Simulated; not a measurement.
# Quasiparticle gap of H5PbCN2Cl3 (CH(NH2)2PbCl3)

Wanted: the gap of H5PbCN2Cl3 (CH(NH2)2PbCl3) with a many-body correction, and the time that it takes.

Main program and level: unnamed code; PBE, then G0W0 on it, plane waves, PAW.

Most raw output is cut from this account.

The structure was built from a prototype and need not be the compound's stable phase.

## (1) Set-up

The cell holds 12 atoms: 1 C, 5 H, 2 N, 1 Pb and 3 Cl. Its edges and angles: a = 5.745 Å, b = 5.770 Å, c = 5.783 Å, α = 88.2°, β = 81.5°, γ = 89.0°.

Coordinates:

```cif
data_structure
_symmetry_space_group_name_H-M 'P1'
_symmetry_Int_Tables_number 1
_cell_length_a 5.7445
_cell_length_b 5.7704
_cell_length_c 5.7830
_cell_angle_alpha 88.231
_cell_angle_beta 81.459
_cell_angle_gamma 88.970
_cell_volume 189.46
loop_
_atom_site_label
_atom_site_type_symbol
_atom_site_symmetry_multiplicity
_atom_site_Wyckoff_symbol
_atom_site_fract_x
_atom_site_fract_y
_atom_site_fract_z
_atom_site_occupancy
C1 C 1 a 0.98880 0.93809 0.03701 1
H1 H 1 a 0.95348 0.77321 0.13209 1
N1 N 1 a 0.86438 0.99278 0.87024 1
N2 N 1 a 0.15349 0.06674 0.09862 1
H2 H 1 a 0.73779 0.88282 0.83612 1
H3 H 1 a 0.24554 0.01125 0.22934 1
H4 H 1 a 0.89362 0.14136 0.76862 1
H5 H 1 a 0.20146 0.22381 0.02096 1
Pb1 Pb 1 a 0.49266 0.49318 0.48937 1
Cl1 Cl 1 a 0.47635 0.53077 0.98467 1
Cl2 Cl 1 a 0.49095 0.98773 0.49170 1
Cl3 Cl 1 a 0.00033 0.47363 0.53830 1
```

The structure was relaxed with PBE-D3(BJ). The runs that relaxed it are not among those shown. Spin-orbit coupling is left out unless a step names it. The default PAW set here is soft_2. Its files were made with PBE.

## (2) Bands along the symmetry lines

Levels along a band path and on the mesh show where this functional puts the band edges.

This step: DFT, PBE, plane waves, PAW.

The input, input.yaml:

```yaml
crystal:
  lattice:
    - [5.7282835527, 0.048551154, 0.4288679693]
    - [0.048551154, 5.769545975, 0.0874697529]
    - [0.4288679693, 0.0874697529, 5.7663837902]
  atoms:
    - { symbol: C, position: [-0.0111951298, 0.9380888228, 0.0370054125] }
    - { symbol: H, position: [-0.0465182322, 0.7732140464, 0.1320864497] }
    - { symbol: "N", position: [0.86437709, -0.0072171863, 0.8702428206] }
    - { symbol: "N", position: [0.1534877824, 0.0667359739, 0.0986236692] }
    - { symbol: H, position: [0.7377910629, 0.8828217039, -0.1638765438] }
    - { symbol: H, position: [0.2455438668, 1.0112463104, 0.2293377254] }
    - { symbol: H, position: [0.8936249781, 0.141357539, 0.768622581] }
    - { symbol: H, position: [0.2014572969, 0.2238117111, 1.0209609389] }
    - { symbol: Pb, position: [0.492655442, 0.4931810684, 0.4893672165] }
    - { symbol: Cl, position: [0.4763544825, 0.5307706152, -0.0153264549] }
    - { symbol: Cl, position: [0.4909499362, -0.0122746919, 0.4916979883] }
    - { symbol: Cl, position: [0.0003310393, 0.4736284638, 0.5382993598] }
kpoints:
  mp_grid: { grid: [4, 4, 4] }
  band_path:
    path:
      - [[0.0, 0.0, 0.0], [0.5, 0.0, 0.0], [0.5, 0.5, 0.0], [0.0, 0.0, 0.0], [0.5, 0.5, 0.5], [0.5, 0.0, 0.0]]
      - [[0.5, 0.5, 0.0], [0.5, 0.5, 0.5]]
    npoints: 10
hamiltonian:
  xc: pbe
scf:
  occupations: { method: fermi_dirac, width: 0.02 }
  n_extra_bands: 8
output:
  eigenvalues: true
  write_density: true
  write_potential: true
  elf: true
  volumetric_format: npy
```

Started as:

```sh
$ dft run input.yaml --threads 3 --pin off --max-ram 92160MiB --backend cuda --events-out ev --progress --plain --runs-dir out --devices 1 --max-vram 13GiB  # rebuilt from the run's record
```

Elapsed: 15 s, on 1 × NVIDIA H100 80GB HBM3 (shared by 6 runs) with 3 threads of AMD EPYC 7R13 (Zen 3), shared host; peak memory 1 GiB; 17 s of CPU time.

This step gave:

```
filled bands         : 27
gap                  : 2.405 eV
valence top at       : R
conduction bottom at : R
least direct gap     : 2.405 eV
```

Over mesh and path the gap is 2.405 eV, direct, at k = (0.500, 0.500, 0.500).

The electronic bands at the labelled points (eV, zero at the top of the highest nominally filled band):

```tsv
point	band 24	band 25	band 26	band 27	band 28	band 29	band 30	band 31
Γ	-1.76	-1.73	-1.66	-1.39	3.73	4.90	5.45	6.01
halfway	-1.77	-1.72	-1.62	-1.44	3.70	4.43	5.45	5.67
X	-1.75	-1.66	-1.55	-1.19	3.36	3.67	5.30	5.65
halfway	-1.81	-1.63	-1.39	-1.01	3.13	3.70	4.28	5.19
M	-1.84	-1.59	-1.26	-0.52	2.87	2.92	3.75	5.04
halfway	-1.75	-1.66	-1.50	-1.34	3.71	4.23	4.48	5.37
Γ	-1.76	-1.73	-1.66	-1.39	3.73	4.90	5.45	6.01
halfway	-1.69	-1.60	-1.44	-1.19	3.59	3.82	4.33	4.65
R	-1.59	-1.42	-1.30	0.00	2.40	2.58	2.67	3.80
halfway	-1.69	-1.56	-1.24	-0.90	2.94	3.60	4.05	4.30
X	-1.75	-1.66	-1.55	-1.19	3.36	3.67	5.30	5.65
jump to M	-1.84	-1.59	-1.26	-0.52	2.87	2.92	3.75	5.04
halfway	-1.67	-1.52	-1.30	-0.38	2.65	2.73	3.71	4.04
R	-1.59	-1.42	-1.30	0.00	2.40	2.58	2.67	3.80
```

ELF in the ac plane at fractional y = 0.011, with atoms of N and H and Cl within 0.2 Å of it. It is the smooth field of the valence electrons, not physical close to the nuclei.

Ten even steps from '0' (0.00) to '9' (0.98), each cell a mean:
```
5567641000478778
5223210000477436
6200000000267547
6200013320025678
4100257774101466
1001588888510022
0002688888851000
0002788558873000
0001588658874000
0000268888873000
1355326888851000
3589941466510012
6689971122100134
8757972000001346
7856862000024665
5888862000257885
```
Columns run along a (5.7 Å), rows up along c (5.8 Å). Atoms in or near the plane, at fractional coordinates: N at (0.86, 0.87), H at (0.25, 0.23), Cl at (0.49, 0.49).

Electrostatic potential energy in the ac plane at fractional y = 0.011, with atoms of N and H and Cl within 0.2 Å of it. With pseudopotentials it is smooth inside the atoms' cores, unlike the true potential.

Ten even steps from '0' (-47 eV) to '9' (8 eV), each cell a mean:
```
5789999999996224
8899999999984003
8999999999995103
9999999999998657
9999999999999999
9999998778999999
9999984125899999
9999982002799999
9999984001799999
9999997424899999
9998899888999999
9984389999999999
8753279999999999
6302689999999986
2201699999999862
1445899999999862
```
Columns run along a (5.7 Å; values clipped at the 3rd and 97th percentile), rows up along c (5.8 Å). Atoms in or near the plane, at fractional coordinates: N at (0.86, 0.87), H at (0.25, 0.23), Cl at (0.49, 0.49).

## (3) G0W0 on the 4×4×4 mesh

G0W0 replaces the xc potential by a self-energy built once from the orbitals of the start. Levels are corrected in the window of bands that the input names, at points of the mesh.

This step: G0W0 on PBE, plane waves, PAW.

input.yaml: that of step 2 with these lines changed.

```diff
@@ -20,7 +20,2 @@
   mp_grid: { grid: [4, 4, 4] }
-  band_path:
-    path:
-      - [[0.0, 0.0, 0.0], [0.5, 0.0, 0.0], [0.5, 0.5, 0.0], [0.0, 0.0, 0.0], [0.5, 0.5, 0.5], [0.5, 0.0, 0.0]]
-      - [[0.5, 0.5, 0.0], [0.5, 0.5, 0.5]]
-    npoints: 10
 hamiltonian:
@@ -28,9 +23,8 @@
 scf:
-  occupations: { method: fermi_dirac, width: 0.02 }
-  n_extra_bands: 8
-output:
-  eigenvalues: true
-  write_density: true
-  write_potential: true
-  elf: true
-  volumetric_format: npy
+  occupations: { method: fixed }
+gw:
+  n_empty_bands: 790
+  ecut_chi: 150.0
+  qp_bands: [v4, c4]
+  qp_kpoints: band_edges
+  screening: { model: contour_deformation }
```

Wall time 3.2 min (1 × NVIDIA H100 80GB HBM3 (shared by 6 runs) with 3 threads); peak memory 7.2 GiB.

Numbers from this step:

| Quantity | Value |
| --- | --- |
| bands summed | 817 |
| RPA ε∞ on this mesh (eigenvalues) | 3.456, 3.912, 4.190 |
| plane waves in the screening matrix | 791 |
| q-points in the mesh | 64 |
| G0W0 gap over the corrected points | 3.774 eV |
| k of the valence top | -0.5, -0.5, -0.5 |
| k of the conduction bottom | -0.5, -0.5, -0.5 |
| starting gap on the mesh | 2.405 eV |
| Z at the valence top | 0.7756 |
| Z at the conduction bottom | 0.8062 |
| least direct G0W0 gap over the corrected points | 3.774 eV |

Over 23 of 36 irreducible mesh points the G0W0 gap is 3.774 eV, direct, at k = (-0.500, -0.500, -0.500). The PBE gap of this run on the mesh is 2.405 eV. The two states that bound the G0W0 gap lie that far apart at the start, so the correction of the gap is 3.774 − 2.405 = +1.369 eV.

Labels follow the order of the start: v1 is the top filled band, c1 the lowest empty one; levels that stay degenerate share a row, the window can cut a multiplet, doubted levels are not marked in this list, bands outside the window were not corrected, and the list may be a part of the corrected levels. Levels before and after the correction, in eV, zero at the valence-band top of each column:

```tsv
	conduction bottom	valence top
Kohn-Sham	2.40	0.00
G0W0	3.77	0.00
```

```tsv
	level	occupation	energy (eV)
Kohn-Sham	(-0.5 -0.5 -0.5) v4	2	-1.587
Kohn-Sham	(-0.5 -0.5 -0.5) v3	2	-1.418
Kohn-Sham	(-0.5 -0.5 -0.5) v2	2	-1.305
Kohn-Sham	(-0.5 -0.5 -0.5) v1	2	0.000
Kohn-Sham	(-0.5 -0.5 -0.5) c1	0	2.405
Kohn-Sham	(-0.5 -0.5 -0.5) c2	0	2.576
Kohn-Sham	(-0.5 -0.5 -0.5) c3	0	2.668
Kohn-Sham	(-0.5 -0.5 -0.5) c4	0	3.802
G0W0	(-0.5 -0.5 -0.5) v4	2	-1.994
G0W0	(-0.5 -0.5 -0.5) v3	2	-1.849
G0W0	(-0.5 -0.5 -0.5) v2	2	-1.714
G0W0	(-0.5 -0.5 -0.5) v1	2	0.000
G0W0	(-0.5 -0.5 -0.5) c1	0	3.774
G0W0	(-0.5 -0.5 -0.5) c2	0	3.939
G0W0	(-0.5 -0.5 -0.5) c3	0	4.051
G0W0	(-0.5 -0.5 -0.5) c4	0	6.244
```

The parts of the quasiparticle energy for the two states that bound the G0W0 gap, in eV on the run's own scale (QP = start + Σx + Σc − Vxc, with Σc at the quasiparticle energy):

```tsv
edge	k	band	start	Σx	Σc	Vxc	Z	QP
valence top	(-0.500, -0.500, -0.500)	27	2.329	−19.965	1.067	−17.963	0.776	1.394
conduction bottom	(-0.500, -0.500, -0.500)	28	4.733	−7.794	−3.353	−11.582	0.806	5.168
```

## (4) Spin-orbit coupling

This run has two-component orbitals with spin-orbit coupling.

This step: DFT, PBE with spin-orbit coupling, plane waves, PAW.

input.yaml: that of step 3 with these lines changed.

```diff
@@ -20,2 +20,5 @@
   mp_grid: { grid: [4, 4, 4] }
+  band_path:
+    path: [[0.0, 0.0, 0.0], [0.5, 0.0, 0.0], [0.5, 0.5, 0.0], [0.5, 0.5, 0.5]]
+    npoints: 1
 hamiltonian:
@@ -24,7 +27,7 @@
   occupations: { method: fixed }
-gw:
-  n_empty_bands: 790
-  ecut_chi: 150.0
-  qp_bands: [v4, c4]
-  qp_kpoints: band_edges
-  screening: { model: contour_deformation }
+  n_extra_bands: 16
+magnetization:
+  noncollinear: true
+  spin_orbit: true
+output:
+  eigenvalues: true
```

Run time: 10 s. Hardware: 1 × NVIDIA H100 80GB HBM3 (shared by 6 runs) with 3 threads; peak memory 1 GiB.

Numbers from this step:

```
gap                  : 1.345 eV
valence top at       : R
conduction bottom at : R
least direct gap     : 1.345 eV
```

Over mesh and listed points the gap is 1.345 eV, direct, at k = (0.500, 0.500, 0.500). PBE+SOC against PBE: 1.345 − 2.405 = −1.060 eV, with the same mesh, set of files (read in its fully relativistic form for the spin-orbit run) and cutoff, and both edges at the same k points. The spin-orbit run sees mesh and listed points alone, so its gap is an upper bound: the coupling can move an edge off these points, the more so as this crystal has no centre of inversion, and the change over the zone, its sign included where it is small, is not known.

## (5) Side by side

Each gap is the least one over the points named; times are wall times on shared hosts, not benchmarks. A G0W0 time includes the run's own self-consistent start. Runs with listed points see these and the mesh alone, so an edge that moves elsewhere is missed. Symmetry makes (0.500, 0.500, 0.500) and (-0.500, -0.500, -0.500) one point.

```tsv
level	mesh	files, cutoff	bands summed, screening	points	gap (eV)	valence top	conduction bottom	least direct gap (eV)	time
PBE	4×4×4	soft_2 PAW, 420 eV	-	mesh and path	2.405	(0.500, 0.500, 0.500)	(0.500, 0.500, 0.500)	2.405	15 s
PBE+SOC	4×4×4	soft_2 PAW, 420 eV	-	mesh and listed points	1.345	(0.500, 0.500, 0.500)	(0.500, 0.500, 0.500)	1.345	10 s
G0W0@PBE	4×4×4	soft_2 PAW, 420 eV	817, 150 eV	23 of 36 irreducible mesh points	3.774	(-0.500, -0.500, -0.500)	(-0.500, -0.500, -0.500)	3.774	3.2 min
```

## (6) What came out

```
PBE gap over mesh and path                         : 2.405 eV, direct, at k = (0.500, 0.500, 0.500)
G0W0@PBE gap over 23 of 36 irreducible mesh points : 3.774 eV, direct, at k = (-0.500, -0.500, -0.500)
PBE+SOC gap over mesh and listed points            : 1.345 eV
GW settings                                        : 4×4×4 mesh, 790 empty bands, screening to 150 eV
known limits                                       : finite bands, screening cutoff and k mesh; no spin-orbit coupling in G0W0
```

What this shows: Over 23 of 36 irreducible mesh points the G0W0 gap is 3.774 eV, direct, at k = (-0.500, -0.500, -0.500). The PBE gap of this run on the mesh is 2.405 eV. The two states that bound the G0W0 gap lie that far apart at the start, so the correction of the gap is 3.774 − 2.405 = +1.369 eV. The valence state moves by 1.394 − 2.329 = −0.935 eV and the conduction state by 5.168 − 4.733 = +0.435 eV, on the run's own scale; how far single levels stand from their limit in bands is not shown. Both edges that PBE shows over mesh and path lie at k points where levels were corrected. Levels at other points were not corrected, so a lower G0W0 gap elsewhere in the zone is not ruled out. No second run with other bands and screening cutoff is shown, so the distance to the basis limit is not known. PBE+SOC against PBE: 1.345 − 2.405 = −1.060 eV, with the same mesh, set of files (read in its fully relativistic form for the spin-orbit run) and cutoff, and both edges at the same k points. The spin-orbit run sees mesh and listed points alone, so its gap is an upper bound: the coupling can move an edge off these points, the more so as this crystal has no centre of inversion, and the change over the zone, its sign included where it is small, is not known. What spin-orbit coupling does to the G0W0 levels was not computed, so no sum with the G0W0 gap is formed. The G0W0 runs are scalar-relativistic. No pair of G0W0 runs that differ in the mesh alone is shown (4×4×4 is a supercell whose nearest images lie 23 Å apart), so the error from the mesh is not known here. G0W0 is shown with one set of atomic data (soft_2 PAW), so the error from the files is not known here.

[Paths, hosts, dates, memory and timing lines, banners, echoed tables and standing remarks are left out of the program output.]

[Logs are printed without paths, hosts, clocks, repeated set-up lines and the standing remarks that a program may print on its own settings, such as how far it seeks lower states.]

[Runs of the session that timed out or met a known fault of the program may be left out.]

[Cells called generated may have been cut or substituted from an entry of the Crystallography Open Database or the Materials Project.]

[Hosts, paths, dates, database ids (printed as entryN), source tags and the programs' standing remarks are cut or masked in the printed files.]

[Where an RPA ε∞ is given, it is that of the G0W0 mesh and is not shown converged in it. Names of k-points follow the symmetry that the program found, which can be lower than the space group named. Band edges on a path are those of the sampled points; other points can move an edge, and change direct to indirect where valleys lie close.]

[Hybrid gaps are those of their k-mesh and are not shown converged in it.]
